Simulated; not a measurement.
## Bands by layer and vacuum level of the (110) face of zinc-blende SiC (22-atom slab)

Aim: the bands that angle-resolved photoemission would see on the (110) face of zinc-blende SiC (22-atom slab), and the vacuum level.

Program: an electronic-structure code. Level of theory: DFT, PBEsol, plane-wave PAW, scalar-relativistic; PAW set soft_1. Results are calculated unless marked as measured.

## 1. The starting structure

The cell holds 22 atoms: 11 C and 11 Si. Its edges and angles: a = 3.083 Å, b = 4.360 Å, c = 29.715 Å, α = 90.0°, β = 90.0°, γ = 90.0°. It derives from SiC. How the cell was made: stoichiometric; both faces alike; atomic planes: 11. Regions: L1, 2 atoms (1 Si and 1 C); L2, 2 atoms (1 Si and 1 C); L3, 2 atoms (1 Si and 1 C); mid, 2 atoms (1 Si and 1 C); rest, 14 atoms (7 Si and 7 C). Vacuum lies along c.

## 2. Relaxing the atoms

Levels and vacuum steps follow bond lengths, so the atoms are relaxed first. 10 atoms are held to stand for the bulk.

Contents of input.yaml:

```yaml
crystal:
  lattice:
    - [3.082985566, 0.0, 0.0]
    - [0.0, 4.36, 0.0]
    - [0.0, 0.0, 29.7149278299]
  atoms:
    - { symbol: C, position: [0.5, 0.25, 0.764428168] }
    - { symbol: Si, position: [0.0, 0.0, 0.75096692] }
    - { symbol: Si, position: [0.5, 0.5, 0.70750416] }
    - { symbol: C, position: [0.0, 0.75, 0.70750416] }
    - { symbol: Si, position: [0.0, 0.0, 0.65562812] }
    - { symbol: C, position: [0.5, 0.25, 0.65562812] }
    - { symbol: Si, position: [0.5, 0.5, 0.60375208] }
    - { symbol: C, position: [0.0, 0.75, 0.60375208] }
    - { symbol: Si, position: [0.0, 0.0, 0.55187604] }
    - { symbol: C, position: [0.5, 0.25, 0.55187604] }
    - { symbol: Si, position: [0.5, 0.5, 0.5] }
    - { symbol: C, position: [0.0, 0.75, 0.5] }
    - { symbol: Si, position: [0.0, 0.0, 0.44812396] }
    - { symbol: C, position: [0.5, 0.25, 0.44812396] }
    - { symbol: Si, position: [0.5, 0.5, 0.39624792] }
    - { symbol: C, position: [0.0, 0.75, 0.39624792] }
    - { symbol: Si, position: [0.0, 0.0, 0.34437188] }
    - { symbol: C, position: [0.5, 0.25, 0.34437188] }
    - { symbol: Si, position: [0.5, 0.5, 0.29249584] }
    - { symbol: C, position: [0.0, 0.75, 0.29249584] }
    - { symbol: Si, position: [0.0, 0.0, 0.24903308] }
    - { symbol: C, position: [0.5, 0.25, 0.235571832] }
kpoints:
  mp_grid: { grid: [8, 6, 1] }
scf:
  occupations: { method: fermi_dirac, width: 0.02 }
  n_extra_bands: 17
hamiltonian:
  xc: pbesol
  pseudopotentials: { kind: paw, paw: { folder: soft_1 }, xc_functional: pbe }
output:
  forces: true
  write_potential: true
  volumetric_format: []
relax:
  f_tol: 0.03
  max_steps: 45
  constraints: [{ sites: [6, 7, 8, 9, 10, 11, 12, 13, 14, 15] }]
```

Command:

```
$ dft run input.yaml --threads 4 --pin off --max-ram 11264MiB --backend cpu --events-out ev --progress --plain --runs-dir out
```

Numbers of over 12 decimals in the logs are rounded to 6 here.

What it wrote:

```text
scf.n_extra_bands = 17 over 44 filled bands (N_el = 88.0): the run solves 61 bands
Engine: dft, x86_64-unknown-linux-gnu
Pseudopotentials: kind: paw
Pseudopotential: C, paw, valence charge 4, recommended cutoff 420 eV (normal), soft_1/C.paw
Pseudopotential: Si, paw, valence charge 4, recommended cutoff 420 eV (normal), soft_1/Si.paw
Functional definition: PBEsol
  exchange = pbesol_x
  correlation = pbesol_c
Crystal: 22 atoms, lattice volume = 399.423 Å³
Basis set: ecut = 420 eV, 7759 PW (Γ), exchange–correlation on 48×60×400 points (8 copies of the dense FFT grid, shifted against one another)
Bands: 61, of which v1, the nominal top of the filled ones, is band 44 counted from 1 (43 counted from 0)
Symmetry: 4 space group operations
Space group: Pmm2 (ITA 25), of the structure as read, at distance tolerance 7.4e-5 Å
k-points: 20 of 48 (time reversal used)
Non-local potential: C, projectors of the file, l = 0: 2, l = 1: 2, l = 2: 1
Non-local potential: Si, projectors of the file, l = 0: 2, l = 1: 2, l = 2: 1
PAW form: soft (Blöchl's): semilocal exchange-correlation on the pseudo side does not see the compensation charge
PAW frozen core: C, regenerated for the run's functional, and the local potential with it (the file was generated under x = pbe(κ = 0.804, μ = 0.219515), c = pbe(β = 0.066725))
PAW frozen core: Si, regenerated for the run's functional, and the local potential with it (the file was generated under x = pbe(κ = 0.804, μ = 0.219515), c = pbe(β = 0.066725))
PAW one-centre angular grid: C, 110 points (default); XC on 64 Gauss nodes
PAW one-centre angular grid: Si, 110 points (default); XC on 64 Gauss nodes
Initial density: superposition of atomic densities (neutral atoms: chi_scale 0, normalization atom)
Initial wavefunctions: pseudopotential atomic-orbital guess
Functional: x = pbesol(κ = 0.804, μ = 0.123457), c = pbesol(β = 0.046)
SCF iter   1: F=—  HF=-9568.765604 eV  |F-HF|=—  |Δ(HF+E_count)|=         —  Δρ=1.11e-1  dr2=6.41e1  ethr=3.10e-3  ⟨swp⟩=9.5  Hψ=7143  notcnv=0  defer=94
preconditioner: auto → Resta (q_TF=auto, 2.120 Å⁻¹)  ε∞=3.2  [insulator: Δε(μ)=1.754 eV  Ē_g=11.807 eV  σ=0.020 eV  W_gap=1.00  n_scr=60 (ndim 8)  ℏωp=17.4 eV  f_vac=0.363  D(μ)=0.00/eV (n_scr^D=0)  ε∞_Penn≈3.2  vacuum switching on, ρ_ref=1.0e-2 e/Å³]
SCF iter   2: F=—  HF=-9549.658420 eV  |F-HF|=—  |Δ(HF+E_count)|=    1.91e1  Δρ=3.30e-2  dr2=4.38e0  ethr=3.10e-3  ⟨swp⟩=4.2  Hψ=3380  notcnv=0  defer=206
preconditioner: auto → LDOS  [insulator: Δε(μ)=0.188 eV  Ē_g=10.985 eV  σ=0.020 eV  W_gap=0.70  n_scr=60 (ndim 8)  ℏωp=17.4 eV  f_vac=0.364  D(μ)=1.63/eV (n_scr^D=8)  ε∞_Penn≈3.5  β→1.0]
SCF iter   3: F=—  HF=-9548.703956 eV  |F-HF|=—  |Δ(HF+E_count)|=   9.54e-1  Δρ=7.68e-3  dr2=2.26e-1  ethr=3.10e-3  ⟨swp⟩=4.2  Hψ=2549  notcnv=0  defer=204
SCF iter   4: F=—  HF=-9548.704133 eV  |F-HF|=—  |Δ(HF+E_count)|=   1.77e-4  Δρ=4.60e-3  dr2=3.10e-1  ethr=2.57e-4  ⟨swp⟩=4.8  Hψ=3137  notcnv=0  defer=201
SCF iter   5: F=—  HF=-9548.662926 eV  |F-HF|=—  |Δ(HF+E_count)|=   4.12e-2  Δρ=1.23e-3  dr2=1.48e-2  ethr=2.57e-4  ⟨swp⟩=4.0  Hψ=1959  notcnv=0  defer=201
SCF iter   6: F=—  HF=-9548.660800 eV  |F-HF|=—  |Δ(HF+E_count)|=   2.13e-3  Δρ=4.78e-4  dr2=2.31e-3  ethr=1.69e-5  ⟨swp⟩=3.6  Hψ=2328  notcnv=0  defer=201
SCF iter   7: F=—  HF=-9548.660583 eV  |F-HF|=—  |Δ(HF+E_count)|=   2.16e-4  Δρ=1.85e-4  dr2=1.60e-4  ethr=2.63e-6  ⟨swp⟩=2.3  Hψ=1855  notcnv=0  defer=201
SCF iter   8: F=—  HF=-9548.660598 eV  |F-HF|=—  |Δ(HF+E_count)|=   1.45e-5  Δρ=7.56e-5  dr2=2.91e-5  ethr=1.81e-7  ⟨swp⟩=3.0  Hψ=2229  notcnv=0  defer=201
SCF iter   9: F=-9548.660607 eV  HF=-9548.660605 eV  |F-HF|=2.74e-6  |Δ(HF+E_count)|=   6.82e-6  Δρ=2.69e-5  dr2=2.05e-6  ethr=2.56e-8  ⟨swp⟩=13.6  Hψ=12736  notcnv=0
SCF 1 converged in 9 iterations: F = -9548.660607 eV  dr2 = 2.05e-6
  greatest PAW one-centre occupation: 0.662 electrons in one spin orbital (limit 2), on the C atom at site 0 (counted from 0), in its partial waves of l = 0
relax step   1: F+E_penalty+E_count = -9548.66060725 eV  Δ(F+E_penalty+E_count) = +0.000e0 eV  max|allowed force component| = 5.939e0 eV/Å  Δτ_max = 0.0000 Å  (9 SCF iters, dr2 threshold 2.25e-5 eV, accepted)
Initial density: handed on by an earlier stage of this run
Initial wavefunctions: those handed on with the density
iter 1 solved again at ethr=5.60e-4 eV; its pass at ethr=3.10e-3 eV (dr2=4.93e-1 eV) is discarded
SCF iter   1: F=—  HF=-9550.156552 eV  |F-HF|=—  |Δ(HF+E_count)|=         —  Δρ=1.02e-2  dr2=5.03e-1  ethr=5.60e-4  ⟨swp⟩=2.1  Hψ=5600  notcnv=0  defer=190
preconditioner: auto → Resta (q_TF=auto, 2.120 Å⁻¹)  ε∞=3.6  [insulator: Δε(μ)=0.283 eV  Ē_g=10.860 eV  σ=0.020 eV  W_gap=1.00  n_scr=60 (ndim 8)  ℏωp=17.4 eV  f_vac=0.378  D(μ)=0.00/eV (n_scr^D=0)  ε∞_Penn≈3.6  vacuum switching on, ρ_ref=8.6e-3 e/Å³]
SCF iter   2: F=—  HF=-9550.033161 eV  |F-HF|=—  |Δ(HF+E_count)|=   1.23e-1  Δρ=3.43e-3  dr2=6.30e-2  ethr=5.60e-4  ⟨swp⟩=3.0  Hψ=1971  notcnv=0  defer=190
preconditioner: auto → LDOS  [insulator: Δε(μ)=0.113 eV  Ē_g=10.847 eV  σ=0.020 eV  W_gap=0.88  n_scr=60 (ndim 8)  ℏωp=17.4 eV  f_vac=0.377  D(μ)=0.29/eV (n_scr^D=2)  ε∞_Penn≈3.6  β→1.0]
SCF iter   3: F=—  HF=-9550.027042 eV  |F-HF|=—  |Δ(HF+E_count)|=   6.12e-3  Δρ=1.07e-3  dr2=1.13e-2  ethr=7.16e-5  ⟨swp⟩=3.5  Hψ=2340  notcnv=0  defer=201
SCF iter   4: F=—  HF=-9550.025943 eV  |F-HF|=—  |Δ(HF+E_count)|=   1.10e-3  Δρ=5.16e-4  dr2=4.70e-3  ethr=1.29e-5  ⟨swp⟩=3.2  Hψ=2339  notcnv=0  defer=201
SCF iter   5: F=—  HF=-9550.025299 eV  |F-HF|=—  |Δ(HF+E_count)|=   6.44e-4  Δρ=2.54e-4  dr2=9.20e-4  ethr=5.35e-6  ⟨swp⟩=2.6  Hψ=1928  notcnv=0  defer=198
SCF iter   6: F=—  HF=-9550.025122 eV  |F-HF|=—  |Δ(HF+E_count)|=   1.77e-4  Δρ=7.82e-5  dr2=6.56e-5  ethr=1.05e-6  ⟨swp⟩=2.2  Hψ=1755  notcnv=0  defer=198
SCF iter   7: F=-9550.025112 eV  HF=-9550.025115 eV  |F-HF|=2.12e-6  |Δ(HF+E_count)|=   7.12e-6  Δρ=2.69e-5  dr2=5.85e-6  ethr=7.45e-8  ⟨swp⟩=14.1  Hψ=13257  notcnv=0
SCF 2 converged in 7 iterations: F = -9550.025112 eV  dr2 = 5.85e-6
  greatest PAW one-centre occupation: 0.662 electrons in one spin orbital (limit 2), on the C atom at site 21 (counted from 0), in its partial waves of l = 0
relax step   2: F+E_penalty+E_count = -9550.02511247 eV  Δ(F+E_penalty+E_count) = -1.365e0 eV  max|allowed force component| = 2.690e0 eV/Å  Δτ_max = 0.1724 Å  (7 SCF iters, dr2 threshold 1.00e-4 eV, accepted)
iter 1 solved again at ethr=6.72e-4 eV; its pass at ethr=3.10e-3 eV (dr2=5.91e-1 eV) is discarded
SCF iter   1: F=—  HF=-9550.714287 eV  |F-HF|=—  |Δ(HF+E_count)|=         —  Δρ=1.03e-2  dr2=6.05e-1  ethr=6.72e-4  ⟨swp⟩=1.8  Hψ=4737  notcnv=0  defer=199
preconditioner: auto → Resta (q_TF=auto, 2.120 Å⁻¹)  ε∞=3.5  [insulator: Δε(μ)=0.275 eV  Ē_g=10.929 eV  σ=0.020 eV  W_gap=1.00  n_scr=60 (ndim 8)  ℏωp=17.4 eV  f_vac=0.381  D(μ)=0.00/eV (n_scr^D=0)  ε∞_Penn≈3.5  vacuum switching on, ρ_ref=8.7e-3 e/Å³]
SCF iter   2: F=—  HF=-9550.532648 eV  |F-HF|=—  |Δ(HF+E_count)|=   1.82e-1  Δρ=3.18e-3  dr2=6.89e-2  ethr=6.72e-4  ⟨swp⟩=3.0  Hψ=2011  notcnv=0  defer=199
SCF iter   3: F=—  HF=-9550.513753 eV  |F-HF|=—  |Δ(HF+E_count)|=   1.89e-2  Δρ=1.35e-3  dr2=1.10e-2  ethr=7.83e-5  ⟨swp⟩=3.5  Hψ=2311  notcnv=0  defer=203
SCF iter   4: F=—  HF=-9550.511775 eV  |F-HF|=—  |Δ(HF+E_count)|=   1.98e-3  Δρ=4.14e-4  dr2=1.28e-3  ethr=1.25e-5  ⟨swp⟩=2.7  Hψ=2081  notcnv=0  defer=203
SCF iter   5: F=—  HF=-9550.511728 eV  |F-HF|=—  |Δ(HF+E_count)|=   4.72e-5  Δρ=1.49e-4  dr2=1.49e-4  ethr=1.46e-6  ⟨swp⟩=2.1  Hψ=1950  notcnv=0  defer=203
SCF iter   6: F=-9550.511767 eV  HF=-9550.511764 eV  |F-HF|=2.43e-6  |Δ(HF+E_count)|=   3.63e-5  Δρ=4.70e-5  dr2=1.76e-5  ethr=1.14e-7  ⟨swp⟩=12.6  Hψ=12466  notcnv=0
SCF 3 converged in 6 iterations: F = -9550.511767 eV  dr2 = 1.76e-5
  greatest PAW one-centre occupation: 0.660 electrons in one spin orbital (limit 2), on the C atom at site 21 (counted from 0), in its partial waves of l = 0
relax step   3: F+E_penalty+E_count = -9550.51176654 eV  Δ(F+E_penalty+E_count) = -4.867e-1 eV  max|allowed force component| = 5.115e-1 eV/Å  Δτ_max = 0.1212 Å  (6 SCF iters, dr2 threshold 1.00e-4 eV, accepted)
SCF iter   1: F=—  HF=-9550.540958 eV  |F-HF|=—  |Δ(HF+E_count)|=         —  Δρ=2.23e-3  dr2=2.70e-2  ethr=2.05e-3  ⟨swp⟩=4.5  Hψ=2759  notcnv=0  defer=207
preconditioner: auto → Resta (q_TF=auto, 2.120 Å⁻¹)  ε∞=3.6  [insulator: Δε(μ)=0.192 eV  Ē_g=10.865 eV  σ=0.020 eV  W_gap=0.98  n_scr=60 (ndim 8)  ℏωp=17.4 eV  f_vac=0.378  D(μ)=0.04/eV (n_scr^D=0)  ε∞_Penn≈3.6  vacuum switching on, ρ_ref=8.6e-3 e/Å³]
SCF iter   2: F=—  HF=-9550.533159 eV  |F-HF|=—  |Δ(HF+E_count)|=   7.80e-3  Δρ=1.12e-3  dr2=5.32e-3  ethr=3.07e-5  ⟨swp⟩=3.7  Hψ=2461  notcnv=0  defer=207
SCF iter   3: F=—  HF=-9550.532177 eV  |F-HF|=—  |Δ(HF+E_count)|=   9.82e-4  Δρ=3.43e-4  dr2=1.23e-3  ethr=6.05e-6  ⟨swp⟩=2.4  Hψ=1876  notcnv=0  defer=207
SCF iter   4: F=—  HF=-9550.532055 eV  |F-HF|=—  |Δ(HF+E_count)|=   1.22e-4  Δρ=1.22e-4  dr2=1.08e-4  ethr=1.40e-6  ⟨swp⟩=2.2  Hψ=1766  notcnv=0  defer=207
SCF iter   5: F=—  HF=-9550.532070 eV  |F-HF|=—  |Δ(HF+E_count)|=   1.57e-5  Δρ=4.04e-5  dr2=1.76e-5  ethr=1.23e-7  ⟨swp⟩=2.7  Hψ=1849  notcnv=0  defer=207
SCF iter   6: F=-9550.532072 eV  HF=-9550.532072 eV  |F-HF|=2.42e-7  |Δ(HF+E_count)|=   1.55e-6  Δρ=1.43e-5  dr2=1.44e-6  ethr=1.86e-8  ⟨swp⟩=13.4  Hψ=12185  notcnv=0
SCF 4 converged in 6 iterations: F = -9550.532072 eV  dr2 = 1.44e-6
  Residual-converged pass: ⟨swp⟩=1.1  Hψ=1301  notcnv=0  max |occ|·‖R‖ = 7.0e-9 eV (tolerance 1.0e-8 eV)  dr2=1.44e-6  dr2_onsite=1.32e-8  max |Δocc| = 9.0e-14
  greatest PAW one-centre occupation: 0.656 electrons in one spin orbital (limit 2), on the C atom at site 21 (counted from 0), in its partial waves of l = 0
relax step   4: F+E_penalty+E_count = -9550.53207210 eV  Δ(F+E_penalty+E_count) = -2.031e-2 eV  max|allowed force component| = 3.531e-1 eV/Å  Δτ_max = 0.0667 Å  (6 SCF iters, dr2 threshold 1.64e-5 eV, accepted)
SCF iter   1: F=—  HF=-9550.549454 eV  |F-HF|=—  |Δ(HF+E_count)|=         —  Δρ=1.18e-3  dr2=9.36e-3  ethr=7.48e-5  ⟨swp⟩=5.3  Hψ=2965  notcnv=0  defer=207
preconditioner: auto → Resta (q_TF=auto, 2.120 Å⁻¹)  ε∞=3.6  [insulator: Δε(μ)=0.226 eV  Ē_g=10.875 eV  σ=0.020 eV  W_gap=0.99  n_scr=60 (ndim 8)  ℏωp=17.4 eV  f_vac=0.381  D(μ)=0.02/eV (n_scr^D=0)  ε∞_Penn≈3.6  vacuum switching on, ρ_ref=8.6e-3 e/Å³]
SCF iter   2: F=—  HF=-9550.547500 eV  |F-HF|=—  |Δ(HF+E_count)|=   1.95e-3  Δρ=5.83e-4  dr2=1.39e-3  ethr=1.06e-5  ⟨swp⟩=2.6  Hψ=2303  notcnv=0  defer=207
SCF iter   3: F=—  HF=-9550.547139 eV  |F-HF|=—  |Δ(HF+E_count)|=   3.61e-4  Δρ=2.49e-4  dr2=3.53e-4  ethr=1.58e-6  ⟨swp⟩=2.0  Hψ=1712  notcnv=0  defer=207
SCF iter   4: F=—  HF=-9550.547123 eV  |F-HF|=—  |Δ(HF+E_count)|=   1.59e-5  Δρ=6.05e-5  dr2=2.10e-5  ethr=4.02e-7  ⟨swp⟩=2.3  Hψ=1824  notcnv=0  defer=207
SCF iter   5: F=-9550.547127 eV  HF=-9550.547128 eV  |F-HF|=1.26e-6  |Δ(HF+E_count)|=   5.69e-6  Δρ=1.63e-5  dr2=3.61e-6  ethr=8.85e-9  ⟨swp⟩=13.6  Hψ=12011  notcnv=0
SCF 5 converged in 5 iterations: F = -9550.547127 eV  dr2 = 3.61e-6
  Residual-converged pass: ⟨swp⟩=1.0  Hψ=1300  notcnv=0  max |occ|·‖R‖ = 7.1e-9 eV (tolerance 1.0e-8 eV)  dr2=3.61e-6  dr2_onsite=1.96e-8  max |Δocc| = 9.7e-13
  greatest PAW one-centre occupation: 0.658 electrons in one spin orbital (limit 2), on the C atom at site 21 (counted from 0), in its partial waves of l = 0
relax step   5: F+E_penalty+E_count = -9550.54712712 eV  Δ(F+E_penalty+E_count) = -1.506e-2 eV  max|allowed force component| = 1.238e-1 eV/Å  Δτ_max = 0.0342 Å  (5 SCF iters, dr2 threshold 7.79e-6 eV, accepted)
SCF iter   1: F=—  HF=-9550.548938 eV  |F-HF|=—  |Δ(HF+E_count)|=         —  Δρ=4.28e-4  dr2=1.36e-3  ethr=3.58e-6  ⟨swp⟩=3.0  Hψ=2699  notcnv=0  defer=207
preconditioner: auto → Resta (q_TF=auto, 2.120 Å⁻¹)  ε∞=3.6  [insulator: Δε(μ)=0.209 eV  Ē_g=10.873 eV  σ=0.020 eV  W_gap=0.99  n_scr=60 (ndim 8)  ℏωp=17.4 eV  f_vac=0.380  D(μ)=0.02/eV (n_scr^D=0)  ε∞_Penn≈3.6  vacuum switching on, ρ_ref=8.6e-3 e/Å³]
SCF iter   2: F=—  HF=-9550.548372 eV  |F-HF|=—  |Δ(HF+E_count)|=   5.66e-4  Δρ=1.81e-4  dr2=1.52e-4  ethr=1.55e-6  ⟨swp⟩=2.2  Hψ=1937  notcnv=0  defer=207
SCF iter   3: F=—  HF=-9550.548327 eV  |F-HF|=—  |Δ(HF+E_count)|=   4.52e-5  Δρ=6.07e-5  dr2=3.49e-5  ethr=1.73e-7  ⟨swp⟩=2.5  Hψ=1816  notcnv=0  defer=207
SCF iter   4: F=-9550.548321 eV  HF=-9550.548321 eV  |F-HF|=6.19e-7  |Δ(HF+E_count)|=   5.50e-6  Δρ=2.08e-5  dr2=1.56e-6  ethr=2.14e-9  ⟨swp⟩=11.8  Hψ=11826  notcnv=0
SCF 6 converged in 4 iterations: F = -9550.548321 eV  dr2 = 1.56e-6
relax step   6: F+E_penalty+E_count = -9550.54832059 eV  Δ(F+E_penalty+E_count) = -1.193e-3 eV  max|allowed force component| = 6.833e-3 eV/Å  Δτ_max = 0.0052 Å  (4 SCF iters, dr2 threshold 1.89e-6 eV, accepted)
iter 1 solved again at ethr=1.78e-9 eV; its pass at ethr=3.10e-3 eV (dr2=1.57e-6 eV) is discarded
SCF iter   1: F=—  HF=-9550.548396 eV  |F-HF|=—  |Δ(HF+E_count)|=         —  Δρ=2.07e-5  dr2=1.57e-6  ethr=1.78e-9  ⟨swp⟩=1.0  Hψ=3000  notcnv=0  defer=207
preconditioner: auto → Resta (q_TF=auto, 2.120 Å⁻¹)  ε∞=3.6  [insulator: Δε(μ)=0.211 eV  Ē_g=10.873 eV  σ=0.020 eV  W_gap=0.99  n_scr=60 (ndim 8)  ℏωp=17.4 eV  f_vac=0.380  D(μ)=0.02/eV (n_scr^D=0)  ε∞_Penn≈3.6  vacuum switching on, ρ_ref=8.6e-3 e/Å³]
SCF iter   2: F=—  HF=-9550.548321 eV  |F-HF|=—  |Δ(HF+E_count)|=   7.46e-5  Δρ=1.08e-5  dr2=3.69e-7  ethr=1.78e-9  ⟨swp⟩=2.5  Hψ=1693  notcnv=0  defer=207
SCF iter   3: F=-9550.548321 eV  HF=-9550.548321 eV  |F-HF|=2.13e-8  |Δ(HF+E_count)|=   3.47e-9  Δρ=5.06e-6  dr2=9.26e-8  ethr=1.14e-10  ⟨swp⟩=11.2  Hψ=9355  notcnv=0
SCF 7 converged in 3 iterations: F = -9550.548321 eV  dr2 = 9.26e-8
relax step   7: F+E_penalty+E_count = -9550.54832106 eV  Δ(F+E_penalty+E_count) = -4.660e-7 eV  max|allowed force component| = 6.847e-3 eV/Å  Δτ_max = 0.0000 Å  (3 SCF iters, accepted)
NSCF: frozen V_eff on 20 k-points
the search or the solves at the SCF's close may have found levels that the self-consistency loop had missed (the run counts none). By its estimate they hold under 1e-12 electrons; where the run keeps them, the occupations were computed again with them
the band table was solved once a step of the walk had ended and its energy, with any forces and stress, was formed, with the checks that follow a solve (9792 applications of the Hamiltonian). They found nothing against the state; the energy, forces and stress were not computed again (output.eigenvalues in the input reference)
WARN: The output density's exchange-correlation potential varies sharply where the density is thin. Do not read a vacuum level from v_tot or v_xc, or from such a field of the output density. On a cell that repeats whose density bears no net charge and no dipole along the vacuum's axis use v_es (v_loc + v_h of the components); under efield.dipole_correction with no amplitude use v_es + v_field, which holds any externa [...]
SCF converged after 3 iterations
Free energy (F): -9550.548321 eV
Harris-Foulkes:  -9550.548321 eV  (|F-HF|=2.13e-8)
Internal energy: -9550.548260 eV  (E = F + TS)
E sigma→0 (E₀):  -9550.548291 eV
Entropy (-TS):   -0.000061 eV (-0.003 meV/atom)
Fermi energy:    3.371871 eV
--- Per-component energies (eV) ---
  E_band       = -266.480029
  E_kinetic    = 1454.138560
  E_local      = -49461.591978  (includes V_loc(G=0)·N_el)
  E_nonlocal   = 500.931946
  E_hartree    = 24265.604221
  E_xc         = -1148.613856
  E_vxc        = -1187.747524  (∫ρ·V_xc dr)
  E_paw        = -6532.211707  (= ΣΔE_a)
  E_vpaw       = -103.451747  (= ΣTr[D̂ρ^β])
  E_aug_tail   = 0.000549  (compensation charges beyond the density's cutoff)
  E_ewald      = 21370.614730
  E_core_change = 0.579273  (= ΣΔE_core)
  E_smearing   = -0.000061  (= −TS)
  E_closure    = -0.000000  (closes the sum)
  Σ components = -9550.548321   (vs F -9550.548321, Δ=0.00e0)
--- Forces (eV/Å), atoms counted from 1 ---
  atom   1  C      0.00000000     0.00140623     0.00246802
  atom   2  Si     0.00000000    -0.00373297    -0.00665504
  atom   3  Si     0.00000000    -0.00263410     0.00684731
  atom   4  C     -0.00000000     0.00446403    -0.00297575
  atom   5  Si    -0.00000000     0.00106827    -0.00124245
  atom   6  C      0.00000000    -0.00291779    -0.00146981
  atom   7  Si     0.00000000    -0.02600573     0.04600038
  atom   8  C      0.00000000    -0.02638645    -0.02483793
  atom   9  Si     0.00000000     0.06026859    -0.02057988
  atom  10  C      0.00000000     0.02202550    -0.03684775
  atom  11  Si     0.00000000    -0.04149778     0.00000000
  atom  12  C      0.00000000    -0.01307247     0.00000000
  atom  13  Si     0.00000000     0.06026859     0.02057988
  atom  14  C      0.00000000     0.02202550     0.03684775
  atom  15  Si     0.00000000    -0.02600573    -0.04600038
  atom  16  C      0.00000000    -0.02638645     0.02483793
  atom  17  Si    -0.00000000     0.00106827     0.00124245
  atom  18  C      0.00000000    -0.00291779     0.00146981
  atom  19  Si     0.00000000    -0.00263410    -0.00684731
  atom  20  C     -0.00000000     0.00446403     0.00297575
  atom  21  Si     0.00000000    -0.00373297     0.00665504
  atom  22  C      0.00000000     0.00140623    -0.00246802
  max |Σ_I F_I| component: 5.41e-4 eV/Å
--- Band table (eV; the first three rows and the last of 20) ---
  k-point 0: bands = [... 40 lower, 2.6388, 2.7069, 2.8727, 2.9059, 4.3192, 4.8599, 5.4822, 6.2311, ... 13 higher]
  k-point 1: bands = [... 40 lower, 2.3664, 2.3833, 2.7900, 2.8982, 4.6042, 5.1112, 5.7168, 6.2058, ... 13 higher]
  k-point 2: bands = [... 40 lower, 1.8786, 1.9429, 2.7843, 2.8012, 5.3440, 5.5960, 5.9785, 6.2761, ... 13 higher]
  k-point 19: bands = [... 40 lower, 1.4697, 1.5686, 3.2050, 3.2650, 4.9143, 4.9599, 7.5895, 7.6331, ... 13 higher]
--- Relaxed structure (7 steps of the walk, 7 accepted, 0 SCFs on fresh bases) ---
  F+E_penalty+E_count = -9550.54832106 eV   max|allowed force component| = 6.847e-3 eV/Å
  atoms:
    - { symbol: C, position: [0.5, 0.244422, 0.758982] }
    - { symbol: Si, position: [0, 0.049244, 0.750798] }
    - { symbol: Si, position: [0.5, 0.499891, 0.709122] }
    - { symbol: C, position: [0, 0.744016, 0.707814] }
    - { symbol: Si, position: [0, 0.00288792, 0.655164] }
    - { symbol: C, position: [0.5, 0.253034, 0.655673] }
    - { symbol: Si, position: [0.5, 0.5, 0.603752] }
    - { symbol: C, position: [0.0, 0.750000, 0.603752] }
    - { symbol: Si, position: [0.0, 0.0, 0.551876] }
    - { symbol: C, position: [0.5, 0.25, 0.551876] }
    - { symbol: Si, position: [0.5, 0.5, 0.500000] }
    - { symbol: C, position: [0.0, 0.750000, 0.500000] }
    - { symbol: Si, position: [0.0, 0.0, 0.448124] }
    - { symbol: C, position: [0.5, 0.25, 0.448124] }
    - { symbol: Si, position: [0.5, 0.5, 0.396248] }
    - { symbol: C, position: [0.0, 0.750000, 0.396248] }
    - { symbol: Si, position: [0.0, 0.00288792, 0.344836] }
    - { symbol: C, position: [0.5, 0.253034, 0.344327] }
    - { symbol: Si, position: [0.5, 0.499891, 0.290878] }
    - { symbol: C, position: [0, 0.744016, 0.292186] }
    - { symbol: Si, position: [0.0, 0.049244, 0.249202] }
    - { symbol: C, position: [0.5, 0.244422, 0.241018] }
```

Elapsed: 2.1 min, on 4 threads of Intel Xeon at 2.50GHz (Skylake/Cascade Lake), shared host; peak memory 1 GiB.

(Part 1 of 3 ends here.)

[Logs are printed without paths, hosts, clocks, repeated set-up lines and the standing remarks that a program may print on its own settings, such as how far it seeks lower states.]

[Hosts, paths, dates, database ids (printed as entryN), source tags and the programs' standing remarks are cut or masked in the printed files.]

[Maps of the electrostatic potential energy from the program leave out the sawtooth potential of an applied field or a dipole correction, so their vacuum need not be flat; work functions include it.]
